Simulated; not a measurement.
# Simulated STM of Ni monolayer on Cu(100), started antiferromagnetic, part 2 of 3

What would an STM show on Ni monolayer on Cu(100), started antiferromagnetic at several biases?

Plane-wave DFT, PBE, built-in PAW (the session's first sound run).

So far, work function, upper face (eV): step 2 (relaxation) 4.89.

### 3. Band densities for the images

This step: plane-wave DFT, PBE, built-in PAW; Tersoff-Hamann images.

In the Tersoff-Hamann model the current follows the density of the states between the Fermi level and the bias, at the tip's place. That density is a faint tail, so the mesh is dense, empty bands are added and converged tightly, and narrow windows give the spectrum.

input.yaml

```yaml
crystal:
  lattice:
    - [3.61, 0.0, 0.0]
    - [0.0, 3.61, 0.0]
    - [0.0, 0.0, 24.1543636364]
  atoms:
    - { symbol: Cu, position: [0.0, 0.0, 0.3519032887] }
    - { symbol: Cu, position: [0.5, 0.5, 0.3519032887] }
    - { symbol: Cu, position: [0.0, 0.5, 0.4266309871] }
    - { symbol: Cu, position: [0.5, 0.0, 0.4266309871] }
    - { symbol: Cu, position: [0.0, 0.0, 0.5024055182] }
    - { symbol: Cu, position: [0.5, 0.5, 0.5024055192] }
    - { symbol: Cu, position: [0.0, 0.5, 0.5785093187] }
    - { symbol: Cu, position: [0.5, 0.0, 0.5785093187] }
    - { symbol: Ni, position: [0.0, 0.0, 0.6500119368], spin: 3.0 }
    - { symbol: Ni, position: [0.5, 0.5, 0.6500119668], spin: -3.0 }
magnetization:
  spin_polarized: true
kpoints:
  mp_grid: { grid: [16, 16, 1] }
hamiltonian:
  xc: pbe
scf:
  occupations: { method: fermi_dirac, width: 0.05 }
  convergence: { dr2_threshold: 1.0e-09 }
  n_extra_bands: 22
efield:
  axis: 3
  dipole_correction: true
  ramp_position: 0.97
  ramp_width: 0.06
output:
  band_densities:
    - { e_range: [-0.2, 0] }
    - { e_range: [-0.7, 0] }
    - { e_range: [-1.5, 0] }
    - { e_range: [0, 0.2] }
    - { e_range: [0, 0.7] }
    - { e_range: [0, 1.5] }
    - { e_range: [-2.0, -1.8] }
    - { e_range: [-1.8, -1.6] }
    - { e_range: [-1.6, -1.4] }
    - { e_range: [-1.4, -1.2] }
    - { e_range: [-1.2, -1.0] }
    - { e_range: [-1.0, -0.8] }
    - { e_range: [-0.8, -0.6] }
    - { e_range: [-0.6, -0.4] }
    - { e_range: [-0.4, -0.2] }
    - { e_range: [0.2, 0.4] }
    - { e_range: [0.4, 0.6] }
    - { e_range: [0.6, 0.8] }
    - { e_range: [0.8, 1.0] }
    - { e_range: [1.0, 1.2] }
    - { e_range: [1.2, 1.4] }
    - { e_range: [1.4, 1.6] }
    - { e_range: [1.6, 1.8] }
    - { e_range: [1.8, 2.0] }
  band_residual_tolerance: 0.0001
  dos: { projected: true, e_range: [-5, 4] }
  write_potential: true
  write_density: true
  volumetric_format: npy
```

Run with:

```console
$ dft run input.yaml --threads 4 --pin off --max-ram 6144MiB --backend cpu --events-out ev --progress --plain --runs-dir out
```

Numbers of over 12 decimals in the logs are rounded to 6 here.

What it wrote:

```text
[...]
Crystal: 10 atoms, lattice volume = 314.782 Å³
Basis set: ecut = 420 eV, 6145 PW (Γ)
Bands: 116, of which v1, the nominal top of the filled ones, is band 94 counted from 1 (93 counted from 0)
Symmetry: 8 space group operations
k-points: 45 of 256
[...]
Starting moments: Σ|m| = 6 μB on 2 of 10 sites
[...]
SCF iter   1: F=—  HF=-64682.544092 eV  |F-HF|=—  |Δ(HF+E_count)|=         —  Δρ=1.10e-1 (↑1.10e-1 ↓1.10e-1)  dr2=1.31e2  dr2_m=1.16e1  M=-0.000 μB ∫|m|=0.656 μB  β_m=0.30  ethr=3.10e-3  p=0.000 e·Å  D=1.80e-6 V/Å  ΔV_dip=-0.00 eV  dr2_dipole=2.76e1  V_vac-E_F(+/−)=4.84/4.84 eV  ⟨swp⟩=7.2  Hψ=43865  notcnv=0  defer=492
[...]
SCF iter  23: F=-64677.635503 eV  HF=-64677.635503 eV  |F-HF|=3.13e-10  |Δ(HF+E_count)|=   3.88e-9  Δρ=3.41e-7 (↑9.96e-8 ↓3.41e-7)  dr2=8.79e-10  dr2_m=5.01e-11  M=1.085 μB ∫|m|=1.257 μB  ethr=1.00e-12  p=-0.027 e·Å  D=-1.53e-2 V/Å  ΔV_dip=0.37 eV  dr2_dipole=1.86e-10  V_vac-E_F(+/−)=4.90/4.53 eV  ⟨swp⟩=15.8  Hψ=45664  notcnv=0
SCF 1 converged in 23 iterations: F = -64677.635503 eV  dr2 = 8.79e-10
[...]
solved again in the potential of the output density, not every published eigenvalue holds within its bar: in spin ↑, 1541 eigenvalues moved, the lowest at band 0; the one that moved furthest (k=44, band 9), published at -99.508 eV, moved by 0.00026 eV, against a bar of 0.00012 eV; in spin ↓, 1620 eigenvalues moved, the lowest at band 0; the one that moved furthest (k=44, band 9), published at -98.845 eV, moved by 0.0 [...]
[...]
SCF converged after 23 iterations
Magnetization: 1.0851 μB (94.5425 up, 93.4575 down)
Absolute magnetization: 1.2592 μB (∫|ρ↑−ρ↓|, with the PAW one-centre terms)
[...]
Per-site moments (μB) at R_I (Å): [(0.000757281, 1.052970), (0.000757202, 1.052970), (0.000923402, 1.052970), (0.000923402, 1.052970), (-0.00282225, 1.052970), (-0.00282228, 1.052970), (0.015001, 1.030499), (0.015001, 1.030499), (0.557171, 1.030499), (0.557171, 1.030499)]
Free energy (F): -64677.635503 eV
[...]
Internal energy: -64677.564252 eV  (E = F + TS)
E sigma→0 (E₀):  -64677.599878 eV
Entropy (-TS):   -0.071251 eV (-7.125 meV/atom)
Fermi energy:    3.342651 eV
Dipole field:    D = -0.015339 V/Å  (p = -0.026684 e·Å, saw-weighted, corrected)
Work function:   Φ+ = 4.8995 eV   Φ− = 4.5290 eV
[...]
--- Band table (eV; the first three rows and the last of 90) ---
  k-point 0 ↑: bands = [... 90 lower, 2.7635, 2.8120, 2.8469, 3.3718, 3.4551, 4.7747, 5.7324, 5.7324, ... 18 higher]
  k-point 1 ↑: bands = [... 90 lower, 2.7585, 2.8008, 2.8381, 3.3239, 3.5616, 4.8834, 5.4118, 5.8415, ... 18 higher]
  k-point 2 ↑: bands = [... 90 lower, 2.7439, 2.7689, 2.8115, 3.1950, 3.8280, 4.6758, 5.1772, 6.1467, ... 18 higher]
  k-point 44 ↓: bands = [... 90 lower, 3.0991, 3.0991, 3.3351, 3.3351, 3.3943, 3.3943, 3.7668, 3.7668, ... 18 higher]
--- Band densities, each state counted as filled ---
  window                                       electrons  max residual (eV)  cut levels
  e_range: [-0.2, 0]                 0.445312 + 1.644531             2.7e-6           0
  e_range: [-0.7, 0]                 3.281250 + 4.886719             2.7e-6           0
  e_range: [-1.5, 0]               11.007812 + 11.523438             2.7e-6           0
  e_range: [0, 0.2]                  0.210938 + 1.027344             5.5e-6           0
  e_range: [0, 0.7]                  1.085938 + 2.089844             4.1e-5           0
  e_range: [0, 1.5]                  2.402344 + 3.398438             4.9e-5           0
  e_range: [-2, -1.8]                4.101562 + 3.863281             2.2e-6           0
  e_range: [-1.8, -1.6]              3.488281 + 3.292969             2.2e-6           0
  e_range: [-1.6, -1.4]              4.375000 + 3.519531             2.5e-6           0
  e_range: [-1.4, -1.2]              1.585938 + 1.753906             2.3e-6           0
  e_range: [-1.2, -1]                1.671875 + 1.527344             2.5e-6           0
  e_range: [-1, -0.8]                1.375000 + 1.027344             2.2e-6           0
  e_range: [-0.8, -0.6]              1.765625 + 1.484375             2.4e-6           0
  e_range: [-0.6, -0.4]              1.500000 + 0.867188             2.2e-6           0
  e_range: [-0.4, -0.2]              0.429688 + 1.578125             2.6e-6           0
  e_range: [0.2, 0.4]                0.414062 + 0.347656             7.2e-6           0
  e_range: [0.4, 0.6]                0.398438 + 0.507812             4.1e-5           0
  e_range: [0.6, 0.8]                0.140625 + 0.261719             1.5e-5           0
  e_range: [0.8, 1]                  0.406250 + 0.406250             1.1e-5           0
  e_range: [1, 1.2]                  0.390625 + 0.359375             5.1e-6           0
  e_range: [1.2, 1.4]                0.250000 + 0.312500             6.2e-6           0
  e_range: [1.4, 1.6]                0.300781 + 0.347656             4.9e-5           0
  e_range: [1.6, 1.8]                0.281250 + 0.250000             4.6e-5           0
  e_range: [1.8, 2]                  0.343750 + 0.375000             3.3e-5           0
```

It took 4.3 min on 4 threads of Arm Neoverse V2, shared host; peak memory 3.4 GiB; 17 min of CPU time.

In the SCF lines HF is the Harris–Foulkes energy and dr2 the Hartree energy of the density residual, in eV; the loop may stop once dr2 is under the threshold and the program's other checks hold. Hψ counts applications of the Hamiltonian.

Numbers from this step:

```yaml
energy_at_zero_smearing: -64677.5999 eV
total_moment: 1.085 μB
work_function_upper_face: 4.900 eV
work_function_lower_face: 4.529 eV
dipole_along_the_normal: -0.02668 e·Å
decay_constant_at_minus_0p2_v: 1.243 Å⁻¹
decay_constant_at_minus_0p7_v: 1.239 Å⁻¹
decay_constant_at_minus_1p5_v: 1.268 Å⁻¹
decay_constant_at_plus_0p2_v: 1.182 Å⁻¹
decay_constant_at_plus_0p7_v: 1.113 Å⁻¹
decay_constant_at_plus_1p5_v: 1.068 Å⁻¹
step_between_the_vacuum_levels: 0.3705 eV
```

Tip height over the top atom over a1 and a2. Constant current at the density 3.127e-05 e/Å^3, sample bias +0.2 V, tip polarisation 0.4 along the up spin.

Ten even steps from '0' (2.975 Å) to '9' (3.023 Å):
```
9998765431100001134567899
9988765432100001234567889
8887765432211112234567788
7777665433222222334566777
6666655444333333444556666
5555555555554455555555555
4444445555666666555544444
2333345566677776665543333
1122345567788887765543221
0112235667889988766532211
0001235678899998876532100
0001234678999999876432100
0001234678999999876432100
0001235678899998876532100
0112235667889988766532211
1122345567788887765543221
2333345566677776665543333
4444445555666666555544444
5555555555554455555555555
6666655444333333444556666
7777665433222222334566777
8887765432211112234567788
9988765432100001234567889
9998765431100001134567899
9998765421000000124567899
```
Columns: a1 from 0 to 0.96; rows upwards: a2 from 0 to 0.96.

Tip height over the top atom over a1 and a2. Constant current at the density 6.352e-04 e/Å^3, sample bias +1.5 V.

Values in Å, 12 rows by 16 columns, each cell a mean:
```
3.023 3.020 3.015 3.007 2.998 2.989 2.982 2.977 2.976 2.978 2.984 2.992 3.002 3.010 3.017 3.021
3.015 3.014 3.010 3.005 2.998 2.993 2.988 2.985 2.984 2.986 2.990 2.995 3.001 3.007 3.011 3.014
3.004 3.003 3.002 3.001 2.999 2.998 2.997 2.996 2.996 2.996 2.997 2.998 3.000 3.001 3.002 3.003
2.990 2.991 2.994 2.996 3.000 3.004 3.007 3.009 3.010 3.008 3.006 3.003 2.999 2.995 2.993 2.991
2.979 2.981 2.987 2.993 3.001 3.009 3.015 3.019 3.019 3.017 3.013 3.006 2.998 2.991 2.984 2.981
2.974 2.977 2.983 2.992 3.001 3.011 3.018 3.023 3.024 3.022 3.016 3.008 2.998 2.989 2.981 2.976
2.976 2.978 2.984 2.992 3.001 3.010 3.017 3.022 3.023 3.020 3.015 3.007 2.998 2.989 2.982 2.977
2.984 2.986 2.990 2.995 3.001 3.007 3.011 3.014 3.015 3.014 3.010 3.005 2.999 2.993 2.988 2.985
2.997 2.997 2.997 2.998 2.999 3.001 3.002 3.003 3.003 3.003 3.002 3.001 2.999 2.998 2.997 2.997
3.010 3.008 3.006 3.003 2.999 2.995 2.992 2.991 2.990 2.991 2.993 2.997 3.000 3.004 3.007 3.009
3.020 3.017 3.013 3.006 2.998 2.991 2.985 2.980 2.980 2.982 2.987 2.994 3.001 3.009 3.015 3.018
3.024 3.022 3.016 3.008 2.998 2.988 2.981 2.975 2.974 2.977 2.983 2.992 3.002 3.011 3.019 3.023
```
Columns: a1 from 0 to 0.96; rows upwards: a2 from 0 to 0.96.

Tip height over the top atom over a1 and a2. Constant current at the density 3.165e-07 e/Å^3, sample bias -0.2 V.

Values in Å, 12 rows by 16 columns, each cell a mean:
```
5.005 5.005 5.004 5.002 5.000 4.998 4.995 4.994 4.994 4.994 4.996 4.998 5.001 5.003 5.004 5.005
5.003 5.003 5.003 5.001 5.000 4.998 4.997 4.996 4.996 4.996 4.998 4.999 5.000 5.002 5.003 5.003
5.001 5.001 5.001 5.000 5.000 5.000 5.000 4.999 4.999 4.999 5.000 5.000 5.000 5.000 5.001 5.001
4.998 4.998 4.999 4.999 5.000 5.001 5.002 5.002 5.002 5.002 5.002 5.001 5.000 4.999 4.998 4.998
4.995 4.995 4.997 4.999 5.001 5.002 5.003 5.004 5.005 5.004 5.003 5.002 5.000 4.998 4.996 4.995
4.993 4.994 4.996 4.998 5.001 5.003 5.004 5.005 5.006 5.005 5.004 5.002 5.000 4.997 4.995 4.994
4.994 4.994 4.996 4.998 5.001 5.002 5.004 5.005 5.005 5.005 5.004 5.002 5.000 4.997 4.995 4.994
4.996 4.996 4.998 4.999 5.001 5.002 5.003 5.004 5.004 5.003 5.003 5.001 5.000 4.999 4.997 4.996
4.999 5.000 5.000 5.000 5.000 5.001 5.001 5.001 5.001 5.001 5.001 5.000 5.000 5.000 5.000 5.000
5.002 5.002 5.002 5.001 5.000 4.999 4.998 4.998 4.997 4.998 4.999 5.000 5.000 5.001 5.002 5.002
5.004 5.004 5.003 5.002 5.000 4.998 4.996 4.995 4.995 4.995 4.997 4.999 5.001 5.002 5.004 5.004
5.006 5.005 5.004 5.002 5.000 4.997 4.995 4.994 4.993 4.994 4.996 4.998 5.001 5.003 5.004 5.006
```
Columns: a1 from 0 to 0.96; rows upwards: a2 from 0 to 0.96.

Tip height over the top atom over a1 and a2. Constant current at the density 5.310e-04 e/Å^3, sample bias -1.5 V, tip polarisation 0.4 along the up spin.

Values in Å, 12 rows by 16 columns, each cell a mean:
```
3.029 3.026 3.019 3.009 2.998 2.986 2.977 2.970 2.968 2.972 2.980 2.990 3.002 3.013 3.022 3.027
3.019 3.017 3.012 3.006 2.998 2.990 2.985 2.980 2.980 2.982 2.986 2.993 3.001 3.008 3.014 3.018
3.004 3.004 3.002 3.000 2.999 2.997 2.996 2.996 2.996 2.996 2.997 2.998 2.999 3.001 3.003 3.004
2.987 2.988 2.991 2.995 3.000 3.005 3.009 3.012 3.012 3.011 3.007 3.003 2.998 2.994 2.990 2.988
2.973 2.976 2.983 2.991 3.001 3.011 3.019 3.024 3.025 3.022 3.016 3.008 2.998 2.988 2.980 2.975
2.966 2.970 2.978 2.990 3.002 3.014 3.023 3.030 3.031 3.028 3.021 3.010 2.998 2.986 2.975 2.968
2.968 2.972 2.980 2.990 3.002 3.013 3.022 3.028 3.029 3.026 3.019 3.009 2.998 2.986 2.976 2.970
2.979 2.981 2.987 2.993 3.001 3.008 3.014 3.019 3.020 3.017 3.013 3.005 2.998 2.991 2.984 2.981
2.995 2.996 2.996 2.998 2.999 3.001 3.003 3.004 3.004 3.004 3.002 3.001 2.999 2.997 2.996 2.996
3.012 3.011 3.007 3.003 2.998 2.994 2.990 2.988 2.988 2.989 2.991 2.995 3.000 3.005 3.009 3.011
3.025 3.023 3.016 3.008 2.998 2.988 2.980 2.974 2.973 2.976 2.982 2.991 3.002 3.011 3.019 3.024
3.031 3.028 3.021 3.010 2.998 2.985 2.975 2.967 2.966 2.970 2.978 2.990 3.002 3.014 3.024 3.029
```
Columns: a1 from 0 to 0.96; rows upwards: a2 from 0 to 0.96.

Density over a1 and a2. Constant height 5 Å over the top atom, sample bias +1.5 V, tip polarisation 0.4 along the up spin.

Ten even steps from '_' (9.04 × 1e-6 e/Å³) to '@' (9.11 × 1e-6 e/Å³):
```
@@@@@@@@@@@@%%##++==::..____..::==++##%%@@@@@@@@@@
@@@@@@@@@@@@%%##**==--........--==**##%%@@@@@@@@@@
@@@@@@@@@@@@%%##**++==--::::--==++**##%%@@@@@@@@@@
@@@@@@@@@@@@%%%%##**++========++**##%%%%@@@@@@@@@@
@@@@@@@@@@@@%%%%####**++++++++**####%%%%@@@@@@@@@@
%%%%%%%%%%%%%%%%%%%%####****####%%%%%%%%%%%%%%%%%%
########%%%%%%%%%%%%%%%%####%%%%%%%%%%%%%%%%######
++++****####%%%%@@@@%%%%%%%%%%%%@@@@%%%%####****++
--====++**##%%%%@@@@@@%%%%%%%%@@@@@@%%%%##**++====
::::--==++**##%%%%@@@@@@@@@@@@@@@@%%%%##**++==--::
__....--==++##%%%%%%@@@@@@@@@@@@%%%%%%##++==--....
____..::==++**##%%%%@@@@@@@@@@@@%%%%##**++==::..__
____..::==++**##%%%%@@@@@@@@@@@@%%%%##**++==::..__
__....--==++##%%%%%%@@@@@@@@@@@@%%%%%%##++==--....
::::--==++**##%%%%@@@@@@@@@@@@@@@@%%%%##**++==--::
--====++**##%%%%@@@@@@%%%%%%%%@@@@@@%%%%##**++====
++++****####%%%%@@@@%%%%%%%%%%%%@@@@%%%%####****++
########%%%%%%%%%%%%%%%%####%%%%%%%%%%%%%%%%######
%%%%%%%%%%%%%%%%%%%%####****####%%%%%%%%%%%%%%%%%%
@@@@@@@@@@@@%%%%####**++++++++**####%%%%@@@@@@@@@@
@@@@@@@@@@@@%%%%##**++========++**##%%%%@@@@@@@@@@
@@@@@@@@@@@@%%##**++==--::::--==++**##%%@@@@@@@@@@
@@@@@@@@@@@@%%##**==--........--==**##%%@@@@@@@@@@
@@@@@@@@@@@@%%##++==::..____..::==++##%%@@@@@@@@@@
@@@@@@@@@@@@%%##++--::________::--++##%%@@@@@@@@@@
```
Columns: a1 from 0 to 0.96; rows upwards: a2 from 0 to 0.96.

The local density of states 4 A over the top atom by energy, zero at the Fermi level; values in e/(Å³ eV):

```csv
energy (eV),mean over the cell,over the first top atom,over the second top atom,over Ni (atom 9),over Cu (atom 7)
-1.90,1.2e-6,1.1e-6,1.1e-6,1.1e-6,1.3e-6
-1.70,2.7e-6,2.4e-6,2.4e-6,2.4e-6,3.0e-6
-1.50,1.0e-5,8.9e-6,8.9e-6,8.9e-6,1.1e-5
-1.30,7.2e-6,6.2e-6,6.2e-6,6.2e-6,8.1e-6
-1.10,4.3e-5,4.2e-5,4.2e-5,4.2e-5,4.3e-5
-0.90,2.9e-5,2.9e-5,2.9e-5,2.9e-5,2.8e-5
-0.70,7.7e-5,7.9e-5,7.9e-5,7.9e-5,7.5e-5
-0.50,2.2e-5,2.3e-5,2.3e-5,2.3e-5,2.0e-5
-0.30,2.2e-5,2.4e-5,2.4e-5,2.4e-5,2.0e-5
-0.10,1.9e-5,2.0e-5,2.0e-5,2.0e-5,1.8e-5
0.10,1.9e-5,1.9e-5,1.9e-5,1.9e-5,1.8e-5
0.30,4.6e-5,4.6e-5,4.7e-5,4.6e-5,4.6e-5
0.50,4.7e-5,4.7e-5,4.7e-5,4.7e-5,4.6e-5
0.70,3.0e-5,3.1e-5,3.1e-5,3.1e-5,3.0e-5
0.90,7.5e-5,7.7e-5,7.7e-5,7.7e-5,7.4e-5
1.10,5.0e-5,5.1e-5,5.1e-5,5.1e-5,4.9e-5
1.30,6.5e-5,6.5e-5,6.5e-5,6.5e-5,6.5e-5
1.50,1.4e-4,1.5e-4,1.5e-4,1.5e-4,1.4e-4
1.70,1.2e-4,1.2e-4,1.2e-4,1.2e-4,1.1e-4
1.90,3.0e-4,3.0e-4,3.0e-4,3.0e-4,3.0e-4
```

Spin polarisation of the vacuum states at 4 A against energy, zero at the Fermi level:

```csv
energy (eV),mean over the cell,over the first top atom,over the second top atom,over Ni (atom 9),over Cu (atom 7)
-1.90,0.00784,-0.0629,-0.0616,-0.0629,0.0608
-1.70,0.373,0.320,0.321,0.320,0.412
-1.50,0.702,0.679,0.679,0.679,0.720
-1.30,0.0477,0.0984,0.0976,0.0984,0.00432
-1.10,0.294,0.345,0.345,0.345,0.247
-0.90,0.626,0.676,0.675,0.676,0.582
-0.70,-0.692,-0.665,-0.665,-0.665,-0.719
-0.50,-0.131,-0.129,-0.129,-0.129,-0.129
-0.30,-0.319,-0.362,-0.361,-0.362,-0.272
-0.10,0.00367,-0.0333,-0.0327,-0.0333,0.0384
0.10,-0.451,-0.466,-0.466,-0.466,-0.435
0.30,0.155,0.163,0.163,0.163,0.147
0.50,0.193,0.181,0.181,0.181,0.206
0.70,-0.146,-0.127,-0.128,-0.127,-0.165
0.90,-0.0569,-0.0590,-0.0589,-0.0590,-0.0548
1.10,-0.0434,-0.0592,-0.0589,-0.0592,-0.0276
1.30,0.165,0.172,0.172,0.172,0.158
1.50,-0.0702,-0.0730,-0.0729,-0.0730,-0.0676
1.70,0.0791,0.0809,0.0809,0.0809,0.0772
1.90,-0.0395,-0.0399,-0.0398,-0.0399,-0.0391
```

States from 0 to 0.7 eV. The planar mean of the window's density by height over the top atom:

```csv
height over the top atom (Å),planar mean of the window's density (e/Å³)
1.50,0.00512
1.75,0.00319
2.00,0.00193
2.25,0.00116
2.50,6.9e-4
2.75,4.0e-4
3.00,2.4e-4
3.25,1.4e-4
3.50,8.0e-5
3.75,4.6e-5
4.00,2.6e-5
4.25,1.5e-5
4.50,8.5e-6
4.75,4.9e-6
5.00,2.8e-6
5.25,1.6e-6
5.50,8.9e-7
5.75,5.1e-7
6.00,2.9e-7
6.25,1.7e-7
6.50,9.6e-8
6.75,5.6e-8
```

Projected DOS per atom over height of the atomic layer and energy from the Fermi level. Layers: Cu2 Cu2 Cu2 Cu2 Ni2 from below.

Ten even steps from '_' (0.06 states/eV) to '@' (5.41 states/eV), each cell a mean:
```
__________
__________
__________
__________
__________
__________
__________
__________
__________
________--
________**
______..@@
..__..::##
@@**++==++
@@++**==--
%%++++++..
++**%%**..
--++++**..
::==--++__
::++==++..
__::::::__
__......__
```
Columns: height of the atomic layer (Å) from 8.5 to 15.7; rows upwards: energy from the Fermi level (eV) from -4.97 to 3.92.

Site moment by atom:

```csv
atom,site moment (μB)
Cu1,0.001
Cu2,0.001
Cu3,0.001
Cu4,0.001
Cu5,-0.003
Cu6,-0.003
Cu7,0.015
Cu8,0.015
Ni9,0.557
Ni10,0.557
```

Spin density in the ca plane at fractional y = 0.000, with atoms of Cu and Ni within 0.2 Å of it.

Ten even steps from '0' (0.0 e/Å³) to '9' (1.4 e/Å³), each cell a mean:
```
00000000000000000000000164000000000000000000
00000000000000000000000000000000000000000000
00000000000000000000000000000000000000000000
00000000000000000000000000000000000000000000
00000000000000000000000000000000000000000000
00000000000000000000000000000000000000000000
00000000000000000000000000000000000000000000
00000000000000000000000021000000000000000000
00000000000000000000000196000000000000000000
```
Columns run along c (16.0 Å, from fractional 0.28 to 0.95 of the cell), rows up along a (3.6 Å). Atoms in or near the plane, at fractional coordinates: Cu at (0.35, 0.00), Cu at (0.43, 0.50), Cu at (0.50, 0.00), Cu at (0.58, 0.50), Ni at (0.65, 0.00).

(Part 2 of 3 ends here.)

[Logs are printed without paths, hosts, clocks, repeated set-up lines and the standing remarks that a program may print on its own settings, such as how far it seeks lower states.]

[Hosts, paths, dates, database ids (printed as entryN), source tags and the programs' standing remarks are cut or masked in the printed files.]
